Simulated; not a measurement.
# Simulated STM of Fe monolayer on Pt(111), started antiferromagnetic, part 3 of 5

Wanted: filled- and empty-state images of Fe monolayer on Pt(111), started antiferromagnetic.

Plane-wave DFT, PBE, built-in PAW (the session's first sound run).

So far, work function, upper face (eV): step 2 (relaxing the slab) 4.65; step 3 (images and spectra) 4.66.

In doubt: warnings of the run leave room for a lower electronic state, so energies may not be the lowest and differences between runs may mislead.

### Step 4. Another functional: hamiltonian.xc = "lda"

This step: plane-wave DFT, LDA, built-in PAW; Tersoff-Hamann images, but for the change named below.

The geometry is kept and the functional is LDA; other changes against the main runs: but for the change named below files.

Input file input.yaml:

```yaml
crystal:
  lattice:
    - [5.5437171645, 0.0, 0.0]
    - [1.3859292911, 2.4004999479, 0.0]
    - [0.0, 0.0, 26.012913167]
  atoms:
    - { symbol: Pt, position: [0.33333333, 0.66666667, 0.3267607878] }
    - { symbol: Pt, position: [0.83333333, 0.66666667, 0.3267607878] }
    - { symbol: Pt, position: [0.0, 0.0, 0.4137642326] }
    - { symbol: Pt, position: [0.5, 0.0, 0.4137642326] }
    - { symbol: Pt, position: [0.164812302, 0.3345647951, 0.503558223] }
    - { symbol: Pt, position: [0.6648123018, 0.3345647953, 0.5035582229] }
    - { symbol: Pt, position: [0.3296001121, 0.6705399358, 0.5952992897] }
    - { symbol: Pt, position: [0.8296001116, 0.6705399365, 0.5952992895] }
    - { symbol: Fe, position: [0.0054256668, -0.005029961, 0.6739044969], spin: 3.0 }
    - { symbol: Fe, position: [0.505425668, -0.0050299627, 0.6739044972], spin: -3.0 }
magnetization:
  spin_polarized: true
kpoints:
  mp_grid: { grid: [12, 24, 1] }
hamiltonian:
  xc: lda
scf:
  occupations: { method: fermi_dirac, width: 0.05 }
  convergence: { dr2_threshold: 1.0e-09 }
  n_extra_bands: 22
efield:
  axis: 3
  dipole_correction: true
  ramp_position: 0.97
  ramp_width: 0.06
output:
  band_densities: [{ e_range: [-0.5, 0] }, { e_range: [0, 0.5] }]
  write_potential: true
  write_density: true
  volumetric_format: npy
```

Launch:

```sh
> dft run input.yaml --threads 4 --pin off --max-ram 12288MiB --backend cpu --events-out ev --progress --plain --runs-dir out
```

Numbers of over 12 decimals in the logs are rounded to 6 here.

The log of the run:

```text
[...]
Crystal: 10 atoms, lattice volume = 346.172 Å³
Basis set: ecut = 420 eV, 6807 PW (Γ)
Bands: 110, of which v1, the nominal top of the filled ones, is band 88 counted from 1 (87 counted from 0)
Symmetry: 1 space group operations
k-points: 146 of 288 (time reversal used)
[...]
Starting moments: Σ|m| = 6 μB on 2 of 10 sites
[...]
SCF iter   1: F=—  HF=-106798.247528 eV  |F-HF|=—  |Δ(HF+E_count)|=         —  Δρ=3.86e-2 (↑3.86e-2 ↓3.86e-2)  dr2=8.01e1  dr2_m=3.80e-1  M=-0.001 μB ∫|m|=5.391 μB  β_m=0.30  ethr=3.10e-3  p=0.000 e·Å  D=2.27e-7 V/Å  ΔV_dip=-0.00 eV  dr2_dipole=2.14e1  V_vac-E_F(+/−)=5.10/5.11 eV  ⟨swp⟩=8.0  Hψ=139240  notcnv=0  defer=738
[...]
SCF iter  20: F=-106795.125866 eV  HF=-106795.125866 eV  |F-HF|=1.60e-10  |Δ(HF+E_count)|=    0.00e0  Δρ=2.47e-8 (↑1.72e-8 ↓2.47e-8)  dr2=4.79e-12  dr2_m=8.49e-13  M=-0.000 μB ∫|m|=6.375 μB  ethr=1.00e-12  p=0.082 e·Å  D=4.30e-2 V/Å  ΔV_dip=-1.12 eV  dr2_dipole=2.87e-15  V_vac-E_F(+/−)=4.98/6.10 eV  ⟨swp⟩=1.5  Hψ=67996  notcnv=0
SCF 1 converged in 20 iterations: F = -106795.125866 eV  dr2 = 4.79e-12
[...]
SCF converged after 20 iterations
an eigenvalue changed by more than its tolerance at an iteration that met the thresholds in force, so the SCF went on 1 time: the last check found none over its tolerance
Magnetization: -0.0000 μB (88.0000 up, 88.0000 down)
Absolute magnetization: 6.3739 μB (∫|ρ↑−ρ↓|, with the PAW one-centre terms)
[...]
Per-site moments (μB) at R_I (Å): [(-0.00895992, 1.143392), (0.00895856, 1.143392), (0.011399, 1.143392), (-0.011401, 1.143392), (0.043695, 1.143392), (-0.043695, 1.143392), (-0.042747, 1.059994), (0.042747, 1.059994), (2.836191, 1.059994), (-2.836191, 1.059994)]
Free energy (F): -106795.125866 eV
[...]
Internal energy: -106794.967200 eV  (E = F + TS)
E sigma→0 (E₀):  -106795.046533 eV
Entropy (-TS):   -0.158666 eV (-15.867 meV/atom)
Fermi energy:    6.059517 eV
Dipole field:    D = 0.042992 V/Å  (p = 0.082246 e·Å, saw-weighted, corrected)
Work function:   Φ+ = 4.9805 eV   Φ− = 6.0989 eV
[...]
--- Band table (eV; the first three rows and the last of 292) ---
  k-point 0 ↑: bands = [... 84 lower, 5.8348, 5.9486, 5.9768, 6.1259, 6.2364, 6.2891, 6.3885, 6.4149, ... 18 higher]
  k-point 1 ↑: bands = [... 84 lower, 5.7669, 5.8105, 5.9219, 5.9723, 6.0933, 6.2723, 6.3846, 6.4225, ... 18 higher]
  k-point 2 ↑: bands = [... 84 lower, 5.6505, 5.6760, 5.8646, 5.9297, 5.9678, 6.1097, 6.2921, 6.4465, ... 18 higher]
  k-point 145 ↓: bands = [... 84 lower, 6.1039, 6.2095, 6.2663, 6.3572, 6.6250, 6.9677, 7.5297, 8.0612, ... 18 higher]
--- Band densities, each state counted as filled ---
  window                                       electrons  max residual (eV)  cut levels
  e_range: [-0.5, 0]                 4.416667 + 4.416667             4.2e-6           0
  e_range: [0, 0.5]                  3.517361 + 3.517361             2.5e-4           0
```

Wall time 15 min (4 threads of Arm Neoverse V1, shared host); peak memory 9.5 GiB.

This step gave:

```
energy at zero smearing        : -106795.0465 eV
work function, upper face      : 4.981 eV
work function, lower face      : 6.099 eV
dipole along the normal        : 0.08225 e·Å
decay constant at -0.5 V       : 1.202 Å⁻¹
decay constant at +0.5 V       : 1.130 Å⁻¹
step between the vacuum levels : -1.118 eV
```

The tip height over the top atom is 3.50 Å all over the map of a1 and a2.

Tip height over the top atom over a1 and a2. Constant current at the density 8.090e-05 e/Å^3, sample bias -0.5 V, tip polarisation 0.4 along the up spin.

Ten even steps from '0' (3.447 Å) to '9' (3.542 Å):
```
99987642100012356789
99987643200012356789
99987653210012346789
99988654311012346788
89987754321112345678
88887664322122345678
88887654332223345678
88877654432223456677
88776654333333456677
87776544333334456777
87766543333334556778
87765443222334566788
88765432222334567788
88765432212234567888
88765432111234567889
98875431101124567899
99876431000123567899
99876431000023467899
99986532000013457899
99987542100012456899
```
Columns: a1 from 0 to 0.95; rows upwards: a2 from 0 to 0.95.

Tip height over the top atom over a1 and a2. Constant current at the density 9.697e-05 e/Å^3, sample bias +0.5 V.

Ten even steps from '_' (3.492 Å) to '@' (3.508 Å):
```
@@@@##==..____--**%%@@@@##==..____--**%%
@@@@##==..____--**%%@@@@##==..____--**%%
@@@@##==..____--**%%@@@@##==..____--**%%
@@@@##==..____--**%%@@@@##==..____--**%%
@@@@##==..____--++%%@@@@##==..____--++%%
@@@@**==..____--++%%@@@@**==..____--++%%
@@%%**==..____--++%%@@%%**==..____--++%%
@@%%**--..____--++%%@@%%**--..____--++%%
@@%%**--..____--++%%@@%%**--..____--++%%
@@%%**--..____--++%%@@%%**--..____--++%%
@@%%**--..____--++%%@@%%**--..____--++%%
@@%%**--..____--**%%@@%%**--..____--**%%
@@%%**--______--**%%@@%%**--______--**%%
@@%%**--______--**%%@@%%**--______--**%%
@@%%**--______--**%%@@%%**--______--**%%
@@@@**--..____--**%%@@@@**--..____--**%%
@@@@**--..____--**%%@@@@**--..____--**%%
@@@@**--..____--**%%@@@@**--..____--**%%
@@@@##==..____--**%%@@@@##==..____--**%%
@@@@##==..____--**%%@@@@##==..____--**%%
```
Columns: a1 from 0 to 0.95; rows upwards: a2 from 0 to 0.95.

Tip height over the top atom over a1 and a2. Constant current at the density 9.697e-05 e/Å^3, sample bias +0.5 V, tip polarisation 0.4 along the up spin.

Ten even steps from '0' (3.43 Å) to '9' (3.57 Å):
```
00112356899987643211
00112457899987643210
00112457899987643210
00112457899987643210
00012457899987643110
00012457899987643110
00012457899987643100
00012457899997643100
00012357899997643100
00012357899998643210
00012357899998653210
00012357899998653210
00012356899998653210
00012356899998653210
00012356899998653210
00012356899998653210
00012356899987653211
00012356899987653211
00012356899987653211
00112356899987643211
```
Columns: a1 from 0 to 0.95; rows upwards: a2 from 0 to 0.95.

Site moment by atom:

```tsv
atom	site moment (μB)
Pt1	-0.01
Pt2	0.01
Pt3	0.01
Pt4	-0.01
Pt5	0.04
Pt6	-0.04
Pt7	-0.04
Pt8	0.04
Fe9	2.84
Fe10	-2.84
```

The work function comes to 4.98 eV, +0.32 eV from the first level.

(Part 3 of 5 ends here.)

[Logs are printed without paths, hosts, clocks, repeated set-up lines and the standing remarks that a program may print on its own settings, such as how far it seeks lower states.]

[Hosts, paths, dates, database ids (printed as entryN), source tags and the programs' standing remarks are cut or masked in the printed files.]
